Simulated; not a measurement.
# Li(100) / 2 layers MgS / Pb(100): current against voltage, part 2 of 2

How much leaks through the barrier in Li(100) / 2 layers MgS / Pb(100)?

unnamed code; plane-wave DFT, PBE+D3(BJ), PAW files; relaxation of a short slab with its lowest layers held; PAW set soft_1 (the session's first sound run).

So far. Step 2 (Relaxing the junction's middle): One spacing between layers goes from 1.75 Å at the start to 1.41 Å. The largest force component on a free atom ends at 0.0100 eV/Å, under the tolerance of 0.03, after 9 steps.

## 3. Under bias

Bulk layers are now laid under and over the relaxed middle, so that the leads repeat exactly. The density is solved on a 6×6 mesh with one point along the slab's normal, since vacuum closes the cell; the transmission takes a finer 16×16 mesh, because tunnelling weighs small parts of the zone. The current is taken at 300 K, and the energy step of 0.036 eV resolves that Fermi function; the density is filled with the wider smearing of 0.1 eV, which the coarser mesh needs. The outer part of each lead acts as a reservoir. Both signs of the bias are run because the two electrodes differ.

This step: plane-wave DFT, PBE, PAW files; density and current solved under bias between two reservoirs (Landauer), middle relaxed in a short slab, bulk layers laid on; PAW set soft_1.

System of this step: Li(100) / 2 layers MgS / Pb(100). The cell holds 28 atoms: 14 Li, 2 S, 2 Mg and 10 Pb. Its edges and angles: a = 3.510 Å, b = 3.510 Å, c = 67.017 Å, α = 90.0°, β = 90.0°, γ = 90.0°. It derives from MgS and Li and Pb. Regions: left lead, 14 atoms (14 Li); barrier, 4 atoms (2 S and 2 Mg); right lead, 10 atoms (10 Pb). Vacuum lies along c.

input.yaml reads:

```yaml
crystal:
  lattice:
    - [3.51, 0.0, 0.0]
    - [0.0, 3.51, 0.0]
    - [0.0, 0.0, 67.0171366239]
  atoms:
    - { symbol: Li, position: [0.5, 0.5, 0.1044508965] }
    - { symbol: Li, position: [0.0, 0.0, 0.1306382284] }
    - { symbol: Li, position: [0.5, 0.5, 0.1568255603] }
    - { symbol: Li, position: [0.0, 0.0, 0.1830128922] }
    - { symbol: Li, position: [0.5, 0.5, 0.2092002241] }
    - { symbol: Li, position: [0.0, 0.0, 0.235387556] }
    - { symbol: Li, position: [0.5, 0.5, 0.2615748879] }
    - { symbol: Li, position: [0.0, 0.0, 0.2877622198] }
    - { symbol: Li, position: [0.5, 0.5, 0.3139495517] }
    - { symbol: Li, position: [0.0, 0.0, 0.3401368836] }
    - { symbol: Li, position: [0.5, 0.5, 0.3663242155] }
    - { symbol: Li, position: [0.0, 0.0, 0.3925115474] }
    - { symbol: Li, position: [0.5, 0.5, 0.4135077128] }
    - { symbol: Li, position: [0.0, 0.0, 0.4376869872] }
    - { symbol: S, position: [0.0, 0.0, 0.4729193453] }
    - { symbol: Mg, position: [0.5, 0.5, 0.4753465956] }
    - { symbol: S, position: [0.5, 0.5, 0.5137799677] }
    - { symbol: Mg, position: [0.0, 0.0, 0.5121276607] }
    - { symbol: Pb, position: [0.5, 0.5, 0.5652031733] }
    - { symbol: Pb, position: [0.0, 0.0, 0.6016108961] }
    - { symbol: Pb, position: [0.5, 0.5, 0.638353172] }
    - { symbol: Pb, position: [0.0, 0.0, 0.6750954479] }
    - { symbol: Pb, position: [0.5, 0.5, 0.7118377239] }
    - { symbol: Pb, position: [0.0, 0.0, 0.7485799998] }
    - { symbol: Pb, position: [0.5, 0.5, 0.7853222757] }
    - { symbol: Pb, position: [0.0, 0.0, 0.8220645517] }
    - { symbol: Pb, position: [0.5, 0.5, 0.8588068276] }
    - { symbol: Pb, position: [0.0, 0.0, 0.8955491035] }
kpoints:
  mp_grid: { grid: [6, 6, 1] }
hamiltonian:
  xc: pbe
  pseudopotentials: { kind: paw, paw: { folder: soft_1 } }
scf:
  occupations: { method: fermi_dirac, width: 0.1 }
  max_iter: 80
output:
  current_voltage:
    leads: [[4, 6], [23, 25]]
    bias: [0.5, -0.5, 1.0, -1.0]
    kmesh: [16, 16]
    de: 0.036
    electrode_ends: [13, 18]
  write_potential: true
  write_density: true
  volumetric_format: npy
  elf: true
```

On the command line:

```console
$ dft run input.yaml --threads 4 --pin off --max-ram 15360MiB --backend cpu --events-out ev --progress --plain --runs-dir out
```

Numbers of over 12 decimals in the logs are rounded to 6 here.

Output:

```text
[...]
Crystal: 28 atoms, lattice volume = 825.658 Å³
Basis set: ecut = 420 eV, 16107 PW (Γ)
Bands: 135, of which v1, the nominal top of the filled ones, is band 107 counted from 1 (106 counted from 0)
Symmetry: 8 space group operations
[...]
k-points: 10 of 36
[...]
SCF iter   1: F=—  HF=-127616.240275 eV  |F-HF|=—  |Δ(HF+E_count)|=         —  Δρ=2.10e-2  dr2=1.45e3  ethr=3.10e-3  ⟨swp⟩=13.3  Hψ=7956  notcnv=0  defer=18
[...]
SCF iter  11: F=-127609.792841 eV  HF=-127609.792841 eV  |F-HF|=7.07e-9  |Δ(HF+E_count)|=   1.40e-8  Δρ=6.05e-7  dr2=1.13e-8  ethr=4.67e-11  ⟨swp⟩=13.4  Hψ=5921  notcnv=0
SCF 1 converged in 11 iterations: F = -127609.792841 eV  dr2 = 1.13e-8
[...]
bias +0 V, iteration  1: dr2 5.43e-2 eV, mean Fermi level 4.5902 eV
bias +0 V, iteration  2: dr2 6.23e-4 eV, mean Fermi level 4.5930 eV
bias +0 V, iteration  3: dr2 3.76e-4 eV, mean Fermi level 4.5927 eV
bias +0 V, iteration  4: dr2 1.02e-5 eV, mean Fermi level 4.5931 eV
bias +0 V, iteration  5: dr2 3.26e-6 eV, mean Fermi level 4.5932 eV
bias +0 V, iteration  6: dr2 2.95e-7 eV, mean Fermi level 4.5933 eV
bias +0 V, iteration  7: dr2 2.92e-8 eV, mean Fermi level 4.5933 eV
bias +0.5 V, iteration  1: dr2 1.60e2 eV, mean Fermi level 4.5917 eV
bias +0.5 V, iteration  2: dr2 1.70e1 eV, mean Fermi level 4.5945 eV
bias +0.5 V, iteration  3: dr2 2.91e-2 eV, mean Fermi level 4.5927 eV
bias +0.5 V, iteration  4: dr2 1.54e-3 eV, mean Fermi level 4.5922 eV
bias +0.5 V, iteration  5: dr2 2.30e-4 eV, mean Fermi level 4.5922 eV
bias +0.5 V, iteration  6: dr2 7.28e-5 eV, mean Fermi level 4.5922 eV
bias +0.5 V, iteration  7: dr2 3.44e-6 eV, mean Fermi level 4.5922 eV
bias +0.5 V, iteration  8: dr2 3.92e-7 eV, mean Fermi level 4.5922 eV
bias +0.5 V, iteration  9: dr2 9.33e-8 eV, mean Fermi level 4.5923 eV
bias -0.5 V, iteration  1: dr2 6.79e-3 eV, mean Fermi level 4.5921 eV
bias -0.5 V, iteration  2: dr2 2.88e-3 eV, mean Fermi level 4.5955 eV
bias -0.5 V, iteration  3: dr2 2.14e-5 eV, mean Fermi level 4.5941 eV
bias -0.5 V, iteration  4: dr2 6.72e-6 eV, mean Fermi level 4.5941 eV
bias -0.5 V, iteration  5: dr2 2.43e-6 eV, mean Fermi level 4.5940 eV
bias -0.5 V, iteration  6: dr2 3.52e-7 eV, mean Fermi level 4.5940 eV
bias -0.5 V, iteration  7: dr2 1.97e-7 eV, mean Fermi level 4.5939 eV
bias -0.5 V, iteration  8: dr2 3.10e-8 eV, mean Fermi level 4.5939 eV
bias +1 V, iteration  1: dr2 1.90e-2 eV, mean Fermi level 4.5926 eV
bias +1 V, iteration  2: dr2 2.22e-3 eV, mean Fermi level 4.5903 eV
bias +1 V, iteration  3: dr2 1.17e-4 eV, mean Fermi level 4.5891 eV
bias +1 V, iteration  4: dr2 3.16e-5 eV, mean Fermi level 4.5889 eV
bias +1 V, iteration  5: dr2 5.91e-6 eV, mean Fermi level 4.5889 eV
bias +1 V, iteration  6: dr2 3.66e-7 eV, mean Fermi level 4.5888 eV
bias +1 V, iteration  7: dr2 4.78e-8 eV, mean Fermi level 4.5888 eV
bias -1 V, iteration  1: dr2 4.36e-2 eV, mean Fermi level 4.5951 eV
bias -1 V, iteration  2: dr2 2.31e-3 eV, mean Fermi level 4.5920 eV
bias -1 V, iteration  3: dr2 4.33e-4 eV, mean Fermi level 4.5915 eV
bias -1 V, iteration  4: dr2 1.33e-4 eV, mean Fermi level 4.5912 eV
bias -1 V, iteration  5: dr2 1.23e-5 eV, mean Fermi level 4.5910 eV
bias -1 V, iteration  6: dr2 4.10e-6 eV, mean Fermi level 4.5908 eV
bias -1 V, iteration  7: dr2 2.46e-7 eV, mean Fermi level 4.5908 eV
bias -1 V, iteration  8: dr2 5.85e-8 eV, mean Fermi level 4.5908 eV
transmission: 200 of 1935 steps passed
transmission: 387 of 1935 steps passed
[...]
transmission: 1935 of 1935 steps passed
[...]
SCF converged after 11 iterations
Free energy (F): -127609.792841 eV
[...]
Internal energy: -127609.323102 eV  (E = F + TS)
E sigma→0 (E₀):  -127609.557971 eV
Entropy (-TS):   -0.469739 eV (-16.776 meV/atom)
Fermi energy:    4.589552 eV
[...]
--- Band table (eV; the first three rows and the last of 10) ---
  k-point 0: bands = [... 103 lower, 5.1998, 5.4612, 5.9071, 6.2317, 6.4388, 6.5791, 6.5791, 6.7591, ... 24 higher]
  k-point 1: bands = [... 103 lower, 4.5680, 4.7169, 4.7818, 5.1193, 5.4228, 5.4764, 5.9621, 6.1357, ... 24 higher]
  k-point 2: bands = [... 103 lower, 3.6384, 3.8969, 4.1372, 4.2663, 4.6532, 4.8016, 5.1417, 5.2970, ... 24 higher]
  k-point 9: bands = [... 103 lower, 4.3242, 4.8190, 4.8512, 4.8512, 4.8521, 4.8930, 5.0043, 5.0043, ... 24 higher]
--- Current–voltage curve ---
  leads      : [4, 6] from 7.00 to 26.30 and [23, 25] from 40.32 to 60.02 Å, reservoirs outside 19.28 and 47.48
  electrodes : end at 29.33 and 37.88 Å
  density    : 186 bands, filled at a thermal energy of 1.000e-1 eV; current at 300 K
  bias (V)   current (A)   every other point   every other energy   edges, levels   drop (V)   electrons moved   misfit (meV)   iterations
        +0      0.0000e0            0.0000e0             0.0000e0        0.0000e0     +0.000            0.00e0           37.7   7
      +0.5     2.0927e-6           1.4796e-6            2.0983e-6      5.9638e-10     +0.486           8.75e-3           42.1   9
      -0.5    -2.6638e-6          -2.6571e-6           -2.6680e-6       8.8722e-9     -0.484          -7.89e-3           38.6   8
        +1     4.0917e-6           3.6492e-6            4.0916e-6      3.5267e-10     +0.966           1.88e-2           45.3   7
        -1    -4.9643e-6          -5.8806e-6           -4.9686e-6       3.7202e-9     -0.967          -1.48e-2           35.9   8
  At 0 V the conductance is 4.0857e-6 S, 3.3163e13 S/m².
```

Wall time 26 min (4 threads of Arm Neoverse V1, shared host); peak memory 3.9 GiB; 1.6 h of CPU time.

Reading the cycles: dr2 is the Hartree energy of the density residual (eV), the measure of convergence; HF is the Harris–Foulkes estimate of the energy, which meets the free energy F at convergence.

This step gave:

```
free energy                               : -127609.7928 eV
energy at zero smearing                   : -127609.5580 eV
Fermi energy                              : 4.590 eV
conductance at 0 V                        : 3.32e13 S/m²
conductance at 0 V per cell               : 0.05273 G₀
current at 0.5 V                          : 2.09e-6 A
voltage drop at 0.5 V                     : 0.4857 V
current at -0.5 V                         : -2.66e-6 A
voltage drop at -0.5 V                    : -0.4839 V
current at 1 V                            : 4.09e-6 A
voltage drop at 1 V                       : 0.9656 V
current at -1 V                           : -4.96e-6 A
voltage drop at -1 V                      : -0.9666 V
cell area                                 : 12.32 Å²
I/V at the lowest positive bias, per cell : 0.05402 G₀
```

Cell area 12.320 Å². Current through one cell, I against bias:

| bias (V) | current through one cell, I (μA) |
| --- | --- |
| -1.000 | -4.96 |
| -0.500 | -2.66 |
| 0.000 | 0 |
| 0.500 | 2.09 |
| 1.000 | 4.09 |

Curves for up to five of the biases; the window between the two Fermi levels is ±V/2. Table of transmission per spin, zone mean by energy, zero at the mean Fermi level; read off at these points:

| energy (eV) | 0 V | 0.5 V | -0.5 V | 1 V | -1 V |
| --- | --- | --- | --- | --- | --- |
| -0.792 | - | - | - | 0.0137 | 0.0153 |
| -0.720 | - | - | - | 0.0148 | 0.0160 |
| -0.648 | - | - | - | 0.0161 | 0.0162 |
| -0.612 | - | - | - | 0.0168 | 0.0169 |
| -0.540 | - | 0.0192 | 0.0206 | 0.0191 | 0.0197 |
| -0.468 | - | 0.0212 | 0.0219 | 0.0197 | 0.0218 |
| -0.396 | - | 0.0243 | 0.0230 | 0.0219 | 0.0253 |
| -0.360 | - | 0.0244 | 0.0250 | 0.0226 | 0.0267 |
| -0.288 | 0.0289 | 0.0297 | 0.0268 | 0.0249 | 0.0315 |
| -0.216 | 0.0330 | 0.0369 | 0.0325 | 0.0275 | 0.0589 |
| -0.144 | 0.0393 | 0.0399 | 0.0372 | 0.0303 | 0.0483 |
| -0.108 | 0.0423 | 0.0604 | 0.0389 | 0.0317 | 0.0418 |
| -0.036 | 0.0466 | 0.0444 | 0.0556 | 0.0396 | 0.0599 |
| 0.000 | 0.0486 | 0.0484 | 0.0609 | 0.0554 | 0.0822 |
| 0.036 | 0.0571 | 0.0709 | 0.0624 | 0.0751 | 0.0725 |
| 0.108 | 0.0664 | 0.0620 | 0.0864 | 0.0623 | 0.0928 |
| 0.144 | 0.0745 | 0.0634 | 0.0934 | 0.0616 | 0.0911 |
| 0.216 | 0.101 | 0.0825 | 0.111 | 0.0698 | 0.0976 |
| 0.252 | 0.137 | 0.0904 | 0.107 | 0.0735 | 0.102 |
| 0.288 | 0.120 | 0.0978 | 0.114 | 0.0741 | 0.0983 |
| 0.360 | - | 0.118 | 0.108 | 0.0848 | 0.0880 |
| 0.396 | - | 0.133 | 0.113 | 0.0914 | 0.0885 |
| 0.468 | - | 0.170 | 0.123 | 0.109 | 0.0871 |
| 0.540 | - | 0.175 | 0.124 | 0.132 | 0.0917 |
| 0.612 | - | - | - | 0.152 | 0.0926 |
| 0.648 | - | - | - | 0.145 | 0.0852 |
| 0.720 | - | - | - | 0.187 | 0.119 |
| 0.792 | - | - | - | 0.172 | 0.0922 |

The open channels of the leads at 0 V, zone mean by energy, zero at the Fermi level:

| energy (eV) | channels left | channels right |
| --- | --- | --- |
| -0.288 | 1.11 | 1.50 |
| -0.252 | 1.08 | 1.46 |
| -0.216 | 1.11 | 1.50 |
| -0.180 | 1.14 | 1.53 |
| -0.144 | 1.14 | 1.53 |
| -0.108 | 1.16 | 1.53 |
| -0.072 | 1.16 | 1.46 |
| -0.036 | 1.18 | 1.53 |
| 0.000 | 1.14 | 1.53 |
| 0.036 | 1.19 | 1.56 |
| 0.072 | 1.22 | 1.56 |
| 0.108 | 1.22 | 1.53 |
| 0.144 | 1.22 | 1.65 |
| 0.180 | 1.22 | 1.66 |
| 0.216 | 1.25 | 1.64 |
| 0.252 | 1.30 | 1.55 |
| 0.288 | 1.33 | 1.55 |

Table of Hartree potential energy less that at 0 V, planar mean by z:

| z (Å) | 0.5 V (eV) | -0.5 V (eV) | 1 V (eV) | -1 V (eV) |
| --- | --- | --- | --- | --- |
| 2.5 | 0.126 | -0.126 | 0.255 | -0.254 |
| 5.0 | 0.235 | -0.235 | 0.468 | -0.473 |
| 7.5 | 0.249 | -0.248 | 0.496 | -0.501 |
| 10.0 | 0.249 | -0.249 | 0.495 | -0.501 |
| 12.5 | 0.248 | -0.250 | 0.494 | -0.502 |
| 15.0 | 0.245 | -0.245 | 0.485 | -0.497 |
| 17.5 | 0.244 | -0.235 | 0.482 | -0.476 |
| 20.0 | 0.244 | -0.242 | 0.477 | -0.485 |
| 22.5 | 0.236 | -0.238 | 0.464 | -0.469 |
| 25.0 | 0.239 | -0.238 | 0.475 | -0.475 |
| 27.5 | 0.230 | -0.230 | 0.462 | -0.447 |
| 30.0 | 0.234 | -0.230 | 0.471 | -0.459 |
| 32.5 | 0.0760 | -0.0726 | 0.181 | -0.141 |
| 35.0 | -0.0618 | 0.0727 | -0.0971 | 0.168 |
| 37.5 | -0.254 | 0.241 | -0.521 | 0.490 |
| 40.0 | -0.245 | 0.240 | -0.494 | 0.479 |
| 42.5 | -0.247 | 0.243 | -0.496 | 0.489 |
| 45.0 | -0.248 | 0.247 | -0.498 | 0.491 |
| 47.5 | -0.243 | 0.244 | -0.492 | 0.487 |
| 50.0 | -0.241 | 0.246 | -0.485 | 0.489 |
| 52.5 | -0.249 | 0.249 | -0.501 | 0.493 |
| 55.0 | -0.251 | 0.249 | -0.504 | 0.495 |
| 57.5 | -0.249 | 0.249 | -0.503 | 0.495 |
| 60.0 | -0.251 | 0.252 | -0.505 | 0.499 |
| 62.5 | -0.210 | 0.206 | -0.414 | 0.413 |
| 65.0 | -0.0921 | 0.0899 | -0.179 | 0.181 |

Valence density in the ca plane at fractional y = 0.000, with atoms of Li and S and Mg and Pb within 0.2 Å of it. It is the smooth field of the valence electrons, not physical close to the nuclei.

Ten steps, logarithmic in the rise over the least value, from '0' (0 e/Å³) to '9' (24 e/Å³), each cell a mean:
```
00464012332321027861000000000013576531000000
00010001233321002310000000000012455320000000
00000000122110000000000000000001122110000000
00000000000000000000000000000000000000000000
00000000000000000000000000000000000000000000
00000000111100000000000000000000111100000000
00000001222210000100000000000001233210000000
00232012333321015640000000000013566421000000
00576112321331138972000000000013677531000000
```
Columns run along c (16.0 Å, from fractional 0.42 to 0.66 of the cell), rows up along a (3.5 Å). Atoms in or near the plane, at fractional coordinates: Li at (0.44, 0.00), S at (0.47, 0.00), Mg at (0.51, 0.00), Pb at (0.60, 0.00).

ELF in the ca plane at fractional y = 0.000, with atoms of Li and S and Mg and Pb within 0.2 Å of it. It is the smooth field of the valence electrons, not physical close to the nuclei.

Ten even steps from '0' (0.17 × 1e-1) to '9' (9.67 × 1e-1), each cell a mean:
```
14541068303640386058831687213231000011111234
35653000015662000047888885101110000011111123
56666421246776310025778752000000000011221223
66666666667777752101233210000110000012222222
66667776667777753100111100000110000112222222
66666654566777531012456531000010000012222222
45665200036764100036888874100000000011111123
15552024104651142058865787202320000011111134
04541089502630598058710487212121000001011234
```
Columns run along c (16.0 Å, from fractional 0.35 to 0.59 of the cell), rows up along a (3.5 Å). Atoms in or near the plane, at fractional coordinates: Li at (0.39, 0.00), Li at (0.44, 0.00), S at (0.47, 0.00), Mg at (0.51, 0.00).

Electrostatic potential energy in the ca plane at fractional y = 0.000, with atoms of Li and S and Mg and Pb within 0.2 Å of it. With pseudopotentials it is smooth inside the atoms' cores, unlike the true potential.

Ten even steps from '0' (-39 eV) to '9' (8 eV), each cell a mean:
```
98423787200168840005899999999983011048999999
99877898632589874357899999999996200379999999
99999999988999988889999999999998766899999999
99999999999999999999999999999999999999999999
99999999999999999999999999999999999999999999
99999999999999999899999999999999888899999999
99888999866899987678999999999998533689999999
98645898400379861026899999999985000168999999
97302787112068730004899999999983011048999999
```
Columns run along c (16.0 Å, from fractional 0.42 to 0.66 of the cell; values clipped at the 3rd and 97th percentile), rows up along a (3.5 Å). Atoms in or near the plane, at fractional coordinates: Li at (0.44, 0.00), S at (0.47, 0.00), Mg at (0.51, 0.00), Pb at (0.60, 0.00).

The biased cycles converged, and the potential of a lead differs from one period to the next by at most 45 meV, within some hundredths of an eV as wanted.

By hand: at 1 V the transmission averages 0.0522 per spin between −V/2 and V/2, so I ≈ G0 T V = 7.748×10⁻⁵ S × 0.0522 × 1 V = 4.0e-6 A, against 4.1e-6 A from the program's sum.

## 4. Differences of the sweep

This step: plane-wave DFT, PBE, PAW files; density and current solved under bias between two reservoirs (Landauer), differences of the sweep; PAW set soft_1.

The dI/dV by differences by bias:

| bias (V) | dI/dV by differences (G0 a cell) |
| --- | --- |
| -0.750 | 0.0594 |
| -0.250 | 0.0688 |
| 0.250 | 0.0540 |
| 0.750 | 0.0516 |

Rectification, by row:

| \|V\| (V) | I(+V) / \|I(-V)\| |
| --- | --- |
| 0.5 | 0.7856 |
| 1 | 0.8242 |

## 5. Summary of results

| Item | Value |
| --- | --- |
| conductance at 0 V | 3.3e13 S/m² |
| current density at -1 V | -4.03e13 A/m² |
| current density at -0.5 V | -2.16e13 A/m² |
| current density at 0.5 V | 1.70e13 A/m² |
| current density at 1 V | 3.32e13 A/m² |
| voltage drop at 1 V | 0.966 V |

In words: The junction passes 3.3e13 A/m² at 1 V and has a conductance of 3.3e13 S/m² at 0 V. With 0.053 G0 per surface cell the junction lies between tunnelling and contact. 96.6 % of the bias falls between the cuts in the two leads at 1 V, the rest at the reservoirs. From 0.5 to 1 V in size, I/V changes by a factor of 0.98 on the positive branch (near linear) and 0.93 on the negative one (near linear). At ±1 V the current is 1.2 times larger when the upper lead has the higher Fermi level, and the half mesh gives the same sense (1.6). On every other k-point the current differs by up to 29 % (at 0.5 V), so the mesh isn't converged. A semilocal functional makes the barrier's gap too small, which is expected to leave the current too high. Spin-orbit coupling is left out, which matters for Pb. The MgS is strained by -4.5 % in plane.

[Logs are printed without paths, hosts, clocks, repeated set-up lines and the standing remarks that a program may print on its own settings, such as how far it seeks lower states.]

[Hosts, paths, dates, database ids (printed as entryN), source tags and the programs' standing remarks are cut or masked in the printed files.]
